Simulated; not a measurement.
# How the conductance of ZrB2/MoSe2/Hf changes with thickness, part 5 of 6

Aim: the conductance of ZrB2/MoSe2/Hf junctions as the barrier thickens. The lower electrode is ZrB2 AlB2(0001), the upper one Hf hcp(0001); the barrier is MoSe2 3R layers (two layers in the relaxed core). In the first transport cell, after relaxation, the nearest pair of electrode and barrier is B–Se at 3.25 Å, at a slant, too long for a bond, at the lower face and Hf–Se at 2.73 Å, along the normal, at the upper one. A gap without bonds adds to the barrier. All share a net of side 3.18 Å, which strains the lower electrode by +0.0 %, the upper one by -0.6 % and the barrier by -3.6 %, against typed lattice constants near PBE's. The first steps treat the bulk electrodes alone.

PBE+D3(BJ) DFT, plane waves, PAW files (the session's first sound run).

So far, transmission at the Fermi level (a spin, zone mean): step 5 (T(E) of the junction) 3.3e-4; step 6 (conductance, atomic planes in the barrier 3, gap between the electrodes 8.87 Å) 0.0186; step 7 (conductance, 40 atoms) 0.00203. Also channels of the lower lead: step 5 0.340; step 7 0.288.

## 8. Conductance, atomic planes in the barrier 9, gap between the electrodes 21.72 Å

Level of this step: PBE DFT, plane waves, PAW files; ballistic transmission by layer matching between semi-infinite leads.

System of this step: ZrB2/MoSe2/Hf. The cell holds 43 atoms: 16 B, 7 Zr, 6 Se, 3 Mo and 11 Hf. Cell: a = 3.180 Å, b = 3.180 Å, c = 85.039 Å, α = 90.0°, β = 90.0°, γ = 120.0°. Regions: left electrode, 23 atoms (16 B and 7 Zr); barrier, 9 atoms (6 Se and 3 Mo); right electrode, 11 atoms (11 Hf). Vacuum lies along c.

Barrier layers are added or taken out in the middle, and the relaxed faces stay.

The input, input.yaml:

```yaml
crystal:
  lattice:
    - [3.18, 0.0, 0.0]
    - [-1.59, 2.753960784, 0.0]
    - [0.0, 0.0, 85.0393770851]
  atoms:
    - { symbol: B, position: [0.33333333, 0.66666667, 0.082314808] }
    - { symbol: B, position: [0.66666667, 0.33333333, 0.082314808] }
    - { symbol: Zr, position: [0.0, 0.0, 0.1028304771] }
    - { symbol: B, position: [0.33333333, 0.66666667, 0.1233461462] }
    - { symbol: B, position: [0.66666667, 0.33333333, 0.1233461462] }
    - { symbol: Zr, position: [0.0, 0.0, 0.1438618153] }
    - { symbol: B, position: [0.33333333, 0.66666667, 0.1643774843] }
    - { symbol: B, position: [0.66666667, 0.33333333, 0.1643774843] }
    - { symbol: Zr, position: [0.0, 0.0, 0.1848931534] }
    - { symbol: B, position: [0.33333333, 0.66666667, 0.2054088225] }
    - { symbol: B, position: [0.66666667, 0.33333333, 0.2054088225] }
    - { symbol: Zr, position: [0.0, 0.0, 0.2259244916] }
    - { symbol: B, position: [0.33333333, 0.66666667, 0.2464401606] }
    - { symbol: B, position: [0.66666667, 0.33333333, 0.2464401606] }
    - { symbol: Zr, position: [0.0, 0.0, 0.2669558297] }
    - { symbol: B, position: [0.33333333, 0.66666667, 0.2874714988] }
    - { symbol: B, position: [0.66666667, 0.33333333, 0.2874714988] }
    - { symbol: Zr, position: [0.0, 0.0, 0.3079871679] }
    - { symbol: B, position: [0.33333333, 0.66666667, 0.3285028369] }
    - { symbol: B, position: [0.66666667, 0.33333333, 0.3285028369] }
    - { symbol: Zr, position: [0.0, 0.0, 0.349018506] }
    - { symbol: B, position: [0.33333333, 0.66666667, 0.3683971964] }
    - { symbol: B, position: [0.66666667, 0.33333333, 0.3682682912] }
    - { symbol: Se, position: [0.0, 0.0, 0.3999108354] }
    - { symbol: Mo, position: [0.66666667, 0.33333333, 0.4201489321] }
    - { symbol: Se, position: [0.0, 0.0, 0.4402462872] }
    - { symbol: Se, position: [0.66666667, 0.33333333, 0.4755526341] }
    - { symbol: Mo, position: [0.33333333, 0.66666667, 0.4956764701] }
    - { symbol: Se, position: [0.66666667, 0.33333333, 0.5157738251] }
    - { symbol: Se, position: [0.33333333, 0.66666667, 0.5510801721] }
    - { symbol: Mo, position: [0.0, 0.0, 0.571204008] }
    - { symbol: Se, position: [0.33333333, 0.66666667, 0.5915918219] }
    - { symbol: Hf, position: [0.33333333, 0.66666667, 0.6237325544] }
    - { symbol: Hf, position: [0.0, 0.0, 0.6523749204] }
    - { symbol: Hf, position: [0.33333333, 0.66666667, 0.6818538395] }
    - { symbol: Hf, position: [0.0, 0.0, 0.7113327586] }
    - { symbol: Hf, position: [0.33333333, 0.66666667, 0.7408116776] }
    - { symbol: Hf, position: [0.0, 0.0, 0.7702905967] }
    - { symbol: Hf, position: [0.33333333, 0.66666667, 0.7997695157] }
    - { symbol: Hf, position: [0.0, 0.0, 0.8292484348] }
    - { symbol: Hf, position: [0.33333333, 0.66666667, 0.8587273538] }
    - { symbol: Hf, position: [0.0, 0.0, 0.8882062729] }
    - { symbol: Hf, position: [0.33333333, 0.66666667, 0.917685192] }
kpoints:
  mp_grid: { grid: [12, 12, 1] }
scf:
  occupations: { method: fermi_dirac, width: 0.1 }
  max_iter: 150
hamiltonian:
  xc: pbe
output:
  transmission:
    kmesh: [30, 30]
    e_range: [-0.26, 0.27]
    de: 0.0375
    leads: [[9, 12], [37, 39]]
```

Command:

```console
$ dft run input.yaml --threads 4 --pin off --max-ram 10240MiB --backend cpu --events-out ev --progress --plain --runs-dir out
```

Numbers of over 12 decimals in the logs are rounded to 6 here.

The program printed:

```text
[...]
Crystal: 43 atoms, lattice volume = 744.740 Å³
Basis set: ecut = 420 eV, 14649 PW (Γ)
Bands: 334, of which v1, the nominal top of the filled ones, is band 278 counted from 1 (277 counted from 0)
Symmetry: 6 space group operations
[...]
k-points: 19 of 144 (time reversal used)
[...]
channels       : 2.877778e-1 a spin
[...]
slowest decay  : 0.0232 /Å at (0.1000, 0.0667)
[...]
filled         : 26.2 meV under the level at which it is neutral
    channels       : 6.866667e-1 a spin
[...]
slowest decay  : 0.0599 /Å at (0.4333, 0.1333)
  junction   : crystal 0 to crystal 1, 21.13 to 62.44 Å
    transmission   : 1.729589e-5 a spin
[...]
resistance     : 7.5005e1 Ω µm² beyond half of each lead's own
[key lines of the parts left out:]
SCF converged after 17 iterations
Free energy (F): -252421.216595 eV
Fermi energy:    13.674144 eV
```

It took 11 min on 4 threads of Arm Neoverse V1, shared host; peak memory 6.4 GiB; 41 min of CPU time.

G = 1.3e10 S/m² (1/G = 75.0 Ω µm²), 0.0076 times the step before of this kind. The largest error estimate is 201 %, from the leads' potential steps. In the worse lead the potential repeats within 57 meV, which the program flags as too much for a lead, so G carries that doubt.

## 9. Comparing the runs

Times are for 4 threads of Arm Neoverse V1, shared host. The runs compared:

```tsv
no.	gap between the electrodes (Å)	junction conductance (S/m²)	resistance-area product beyond the leads (Ω um²)	time	memory (GiB)
1	8.87	1.66e13	0.05754	6.9 min	5.0
2	15.3	1.76e12	0.5644	8.3 min	5.7
3	21.72	1.33e10	75.00	11 min	6.4
```

The runs together. The transmission, zone mean by energy, zero at the Fermi level:

```tsv
energy (eV)	8.87	15.3	21.72
-0.260	3.2e-4	7.5e-6	2.2e-7
-0.223	4.2e-4	1.1e-5	3.4e-7
-0.185	0.00168	1.7e-5	5.1e-7
-0.147	0.00299	0.00368	2.1e-5
-0.110	0.0144	0.00111	1.0e-5
-0.072	0.0191	0.00313	1.3e-5
-0.035	0.0187	0.00227	1.6e-5
0.003	0.0186	0.00203	1.7e-5
0.040	0.0190	0.00156	1.3e-5
0.077	0.0210	0.00142	1.3e-5
0.115	0.0180	0.00122	9.4e-6
0.152	0.0197	0.00132	1.5e-5
0.190	0.0219	0.00146	2.5e-5
0.228	0.0251	0.00168	4.8e-5
0.265	0.0282	0.00185	7.3e-5
```

## 10. Fit against thickness

This step: Fit of the logarithm of the conductance against the barrier's thickness, from PBE DFT, plane waves, PAW files.

No new run: the logarithm is fitted against the thickness.

This step gave:

```yaml
decay_constant_of_the_conductance: 0.55 Å⁻¹
r_m_s_misfit_of_ln_g: 0.62
```

From the end points alone, β = ln(1.66e+13 / 1.33e+10) / 12.85 Å = 7.13 / 12.85 Å = 0.55 Å⁻¹. One end point carries an error estimate of 201 %; a factor of 3.0 on it would move β by 0.09 Å⁻¹.

## 11. A repeat with changed settings, 40 atoms

This step: PBE DFT, plane waves, PAW files; ballistic transmission by layer matching between semi-infinite leads; changed: output.transmission.e_range = [-5, 2], output.transmission.de = 0.05.

System of this step: ZrB2/MoSe2/Hf. The cell holds 40 atoms: 16 B, 7 Zr, 4 Se, 2 Mo and 11 Hf. Cell: a = 3.180 Å, b = 3.180 Å, c = 78.617 Å, α = 90.0°, β = 90.0°, γ = 120.0°. Regions: left electrode, 23 atoms (16 B and 7 Zr); barrier, 6 atoms (4 Se and 2 Mo); right electrode, 11 atoms (11 Hf). Vacuum lies along c.

This run repeats an earlier one, its twin (the spectrum run, 6 atomic planes between the electrodes), with two settings changed (output.transmission.e_range, output.transmission.de; files written aside). It is meant to test what the energy window and step decide. Where the input is shown as a difference, that is against the step before, not the twin.

The input, input.yaml:

```yaml
crystal:
  lattice:
    - [3.18, 0.0, 0.0]
    - [-1.59, 2.753960784, 0.0]
    - [0.0, 0.0, 78.616562306]
  atoms:
    - { symbol: B, position: [0.33333333, 0.66666667, 0.089039762] }
    - { symbol: B, position: [0.66666667, 0.33333333, 0.089039762] }
    - { symbol: Zr, position: [0.0, 0.0, 0.11123152] }
    - { symbol: B, position: [0.33333333, 0.66666667, 0.1334232779] }
    - { symbol: B, position: [0.66666667, 0.33333333, 0.1334232779] }
    - { symbol: Zr, position: [0.0, 0.0, 0.1556150358] }
    - { symbol: B, position: [0.33333333, 0.66666667, 0.1778067937] }
    - { symbol: B, position: [0.66666667, 0.33333333, 0.1778067937] }
    - { symbol: Zr, position: [0.0, 0.0, 0.1999985516] }
    - { symbol: B, position: [0.33333333, 0.66666667, 0.2221903095] }
    - { symbol: B, position: [0.66666667, 0.33333333, 0.2221903095] }
    - { symbol: Zr, position: [0.0, 0.0, 0.2443820674] }
    - { symbol: B, position: [0.33333333, 0.66666667, 0.2665738254] }
    - { symbol: B, position: [0.66666667, 0.33333333, 0.2665738254] }
    - { symbol: Zr, position: [0.0, 0.0, 0.2887655833] }
    - { symbol: B, position: [0.33333333, 0.66666667, 0.3109573412] }
    - { symbol: B, position: [0.66666667, 0.33333333, 0.3109573412] }
    - { symbol: Zr, position: [0.0, 0.0, 0.3331490991] }
    - { symbol: B, position: [0.33333333, 0.66666667, 0.355340857] }
    - { symbol: B, position: [0.66666667, 0.33333333, 0.355340857] }
    - { symbol: Zr, position: [0.0, 0.0, 0.3775326149] }
    - { symbol: B, position: [0.33333333, 0.66666667, 0.3984945052] }
    - { symbol: B, position: [0.66666667, 0.33333333, 0.3983550688] }
    - { symbol: Se, position: [0.0, 0.0, 0.4325827451] }
    - { symbol: Mo, position: [0.66666667, 0.33333333, 0.4544742535] }
    - { symbol: Se, position: [0.0, 0.0, 0.4762135221] }
    - { symbol: Se, position: [0.66666667, 0.33333333, 0.5144043264] }
    - { symbol: Mo, position: [0.33333333, 0.66666667, 0.5361722392] }
    - { symbol: Se, position: [0.66666667, 0.33333333, 0.5582256964] }
    - { symbol: Hf, position: [0.66666667, 0.33333333, 0.592992262] }
    - { symbol: Hf, position: [0.33333333, 0.66666667, 0.6239746517] }
    - { symbol: Hf, position: [0.66666667, 0.33333333, 0.655861939] }
    - { symbol: Hf, position: [0.33333333, 0.66666667, 0.6877492264] }
    - { symbol: Hf, position: [0.66666667, 0.33333333, 0.7196365138] }
    - { symbol: Hf, position: [0.33333333, 0.66666667, 0.7515238011] }
    - { symbol: Hf, position: [0.66666667, 0.33333333, 0.7834110885] }
    - { symbol: Hf, position: [0.33333333, 0.66666667, 0.8152983759] }
    - { symbol: Hf, position: [0.66666667, 0.33333333, 0.8471856632] }
    - { symbol: Hf, position: [0.33333333, 0.66666667, 0.8790729506] }
    - { symbol: Hf, position: [0.66666667, 0.33333333, 0.910960238] }
kpoints:
  mp_grid: { grid: [12, 12, 1] }
scf:
  occupations: { method: fermi_dirac, width: 0.1 }
  max_iter: 150
hamiltonian:
  xc: pbe
output:
  transmission:
    kmesh: [12, 12]
    e_range: [-5, 2]
    de: 0.05
    leads: [[9, 12], [34, 36]]
  dos: { projected: true, e_range: [-6, 5], de: 0.05 }
  write_potential: true
  write_density: true
  volumetric_format: npy
```

The program printed:

```text
[...]
Crystal: 40 atoms, lattice volume = 688.492 Å³
Basis set: ecut = 420 eV, 13547 PW (Γ)
Bands: 306, of which v1, the nominal top of the filled ones, is band 255 counted from 1 (254 counted from 0)
Symmetry: 6 space group operations
[...]
k-points: 19 of 144 (time reversal used)
[...]
SCF iter   1: F=—  HF=-236526.405948 eV  |F-HF|=—  |Δ(HF+E_count)|=         —  Δρ=1.27e-2  dr2=1.59e2  ethr=1.77e-3  ⟨swp⟩=7.2  Hψ=22401  notcnv=0  defer=103
[...]
SCF iter  13: F=-236525.236631 eV  HF=-236525.236631 eV  |F-HF|=4.04e-8  |Δ(HF+E_count)|=   2.52e-8  Δρ=1.25e-6  dr2=6.14e-8  ethr=1.96e-11  ⟨swp⟩=14.1  Hψ=20911  notcnv=0
SCF 1 converged in 13 iterations: F = -236525.236631 eV  dr2 = 6.14e-8
[...]
transmission: 128 of 1273 steps passed
transmission: 258 of 1273 steps passed
[...]
transmission: 1273 of 1273 steps passed
[...]
SCF converged after 13 iterations
Free energy (F): -236525.236631 eV
[...]
Internal energy: -236524.663559 eV  (E = F + TS)
E sigma→0 (E₀):  -236524.950095 eV
Entropy (-TS):   -0.573072 eV (-14.327 meV/atom)
Fermi energy:    13.658127 eV
[...]
--- Band table (eV; the first three rows and the last of 19) ---
  k-point 0: bands = [... 251 lower, 14.3277, 14.4748, 14.4783, 14.6280, 14.6280, 14.6352, 14.6352, 14.7050, ... 47 higher]
  k-point 1: bands = [... 251 lower, 14.3384, 14.3579, 14.4109, 14.4650, 14.4954, 14.5467, 14.5989, 14.6244, ... 47 higher]
  k-point 2: bands = [... 251 lower, 13.7214, 13.7788, 13.9478, 13.9922, 14.0481, 14.2444, 14.2492, 14.3886, ... 47 higher]
  k-point 18: bands = [... 251 lower, 13.2349, 13.5110, 13.5379, 13.5706, 13.6636, 13.6776, 13.7042, 13.7956, ... 47 higher]
--- Transmission ---
  basis      : 85 plane waves across, 67 finite elements along
  points     : 19, standing for a mesh of 12 x 12
[...]
channels       : 3.402778e-1 a spin
[...]
slowest decay  : 0.1111 /Å at (0.2500, 0.1667)
[...]
channels       : 7.500000e-1 a spin
[...]
slowest decay  : 0.1036 /Å at (0.2500, 0.1667)
  junction   : crystal 0 to crystal 1, 20.78 to 56.02 Å
    transmission   : 3.347820e-4 a spin
[...]
```

Wall time 9.9 min (4 threads); peak memory 6.8 GiB; 39 min of CPU time.

This step gave:

* free energy: -236525.2366 eV
* Fermi energy: 13.66 eV
* transmission at the Fermi level (a spin, zone mean): 3.35e-4
* channels of the lower lead: 0.3403
* channels of the upper lead: 0.75
* potential step in the lower lead: 55.8 meV
* potential step in the upper lead: 25.2 meV

One spin. The transmission, zone mean by energy, zero at the Fermi level:

```tsv
energy (eV)	transmission, zone mean
-5.000	0.0547
-4.800	0.0931
-4.600	0.0806
-4.400	0.101
-4.200	0.188
-4.000	0.105
-3.800	0.159
-3.600	0.199
-3.400	0.0924
-3.200	0.181
-3.000	0.0685
-2.800	0.0157
-2.600	0.00185
-2.400	1.9e-4
-2.200	0.00267
-2.000	9.2e-4
-1.800	0.00230
-1.600	0.00194
-1.400	0.00672
-1.200	0.0290
-1.000	0.00607
-0.800	0.00324
-0.600	8.8e-4
-0.400	2.9e-7
-0.200	6.2e-6
0.000	3.3e-4
0.200	7.9e-4
0.400	0.00189
0.600	0.00702
0.800	0.0455
1.000	0.0286
1.200	0.0404
1.400	0.0278
1.600	0.178
1.650	0.280
1.800	0.280
1.950	0.259
2.000	0.245
```

One spin. Open channels, zone mean against energy, zero at the Fermi level:

```tsv
energy (eV)	lower lead	upper lead
-5.0000	0.396	0.382
-4.7500	0.674	0.382
-4.5000	0.653	0.424
-4.2500	0.736	0.424
-4.0000	0.882	0.590
-3.7500	0.965	0.625
-3.5000	1.40	0.792
-3.2500	1.61	0.854
-3.0000	0.965	0.854
-2.7500	0.465	0.75
-2.5000	0.611	0.708
-2.2500	0.910	0.479
-2.0000	0.75	0.576
-1.7500	0.854	0.451
-1.5000	0.771	0.868
-1.2500	0.604	1.06
-1.0000	0.646	1.52
-0.7500	0.632	1.25
-0.5000	0.174	0.333
-0.2500	0.257	0.667
0.0000	0.340	0.75
0.2500	0.340	0.958
0.5000	0.688	1.22
0.7500	0.688	1.22
1.0000	1.03	1.53
1.2500	1.12	1.02
1.5000	1.41	1.19
1.7500	1.69	1.24
2.0000	1.69	0.993
```

Transmission over k1 and k2. At 0.0000 eV from the Fermi level.

Ten even steps from '0' (0.00 × 1e-3) to '9' (5.30 × 1e-3):
```
000000009009
200000002000
000000000000
200000000029
000000000000
000000000000
000000000000
292000000000
000000000000
200020000000
090090000000
002020002020
```
Columns: k1 (b1) from -0.5 to 0.417; rows upwards: k2 (b2) from -0.5 to 0.417.

Open channels of the lower lead over k1 and k2. At 0.0000 eV from the Fermi level.

Values, 12 rows by 12 columns:
```
0.00 0.00 0.00 0.00 0.00 0.00 0.00 0.00 1.00 0.00 0.00 1.00
1.00 0.00 0.00 0.00 2.00 0.00 0.00 0.00 1.00 0.00 0.00 0.00
0.00 0.00 0.00 0.00 0.00 0.00 0.00 0.00 0.00 0.00 0.00 0.00
1.00 0.00 2.00 0.00 0.00 2.00 0.00 0.00 2.00 0.00 1.00 1.00
0.00 0.00 0.00 0.00 2.00 1.00 1.00 2.00 0.00 0.00 0.00 0.00
0.00 0.00 0.00 0.00 0.00 1.00 1.00 1.00 0.00 0.00 0.00 0.00
0.00 0.00 0.00 0.00 0.00 2.00 1.00 1.00 2.00 0.00 0.00 0.00
1.00 1.00 1.00 0.00 2.00 0.00 0.00 2.00 0.00 0.00 2.00 0.00
0.00 0.00 0.00 0.00 0.00 0.00 0.00 0.00 0.00 0.00 0.00 0.00
1.00 0.00 0.00 0.00 1.00 0.00 0.00 0.00 2.00 0.00 0.00 0.00
0.00 1.00 0.00 0.00 1.00 0.00 0.00 0.00 0.00 0.00 0.00 0.00
0.00 0.00 1.00 0.00 1.00 0.00 0.00 0.00 1.00 0.00 1.00 0.00
```
Columns: k1 (b1) from -0.5 to 0.417; rows upwards: k2 (b2) from -0.5 to 0.417.

Open channels of the upper lead over k1 and k2. At 0.0000 eV from the Fermi level.

Ten even steps from '0' (0.00) to '9' (2.00):
```
000000009999
900000009999
900000000999
900095900099
000059950000
000099999000
000005995000
999000959000
999900000000
999990000000
099990000000
009990009990
```
Columns: k1 (b1) from -0.5 to 0.417; rows upwards: k2 (b2) from -0.5 to 0.417.

Projected DOS an atom over height of the atomic layer and energy from the Fermi level. Layers: B2 Zr B2 Zr B2 Zr B2 Zr B2 Zr B2 Zr B2 Zr B2 Se Mo Se Se Mo Se Hf Hf Hf Hf Hf Hf Hf Hf Hf Hf Hf; projections on atoms miss part of the total, and the computed bands can run out at the top of the range; a column is the mean of 2 neighbouring layers, the last of those left over.

Ten even steps from '_' (0.05 states/eV) to '@' (1.60 states/eV), each cell a mean:
```
..::::::::::..______..::........
::----------::..::__..::..::....
::::::--::::::..--__....::::::--
::::--::--::::..::--::::::::::==
--------::--::::##==::--------++
::--::::::--::::@@**--==------**
..::::::::::....++%%++########**
__..::::::....__..%%**@@@@@@@@%%
____......________..==@@@@@@%%@@
..__________________==**######%%
==..________..::....====------##
..__________..--##..--%%%%%%%%##
--::..........--======**######%%
....::::::::::--**++::========--
++==--------==--****==**++++++==
::------------::====--==========
::==++======--::==++--========--
..::::::::::::--==++----------::
..::::::..::::--====::..........
....::::::::......::::........__
..............--++====__________
..............::==--..__________
```
Columns: height of the atomic layer (Å) from 7.87 to 70.4 (not evenly spaced); rows upwards: energy from the Fermi level (eV) from -6 to 5.05.

The transmission at the Fermi level, both spins, is 6.7e-4 against 6.7e-4 in the twin: no change within 1 %.

[end of part 5 of 6]

[Logs are printed without paths, hosts, clocks, repeated set-up lines and the standing remarks that a program may print on its own settings, such as how far it seeks lower states.]

[Hosts, paths, dates, database ids (printed as entryN), source tags and the programs' standing remarks are cut or masked in the printed files.]
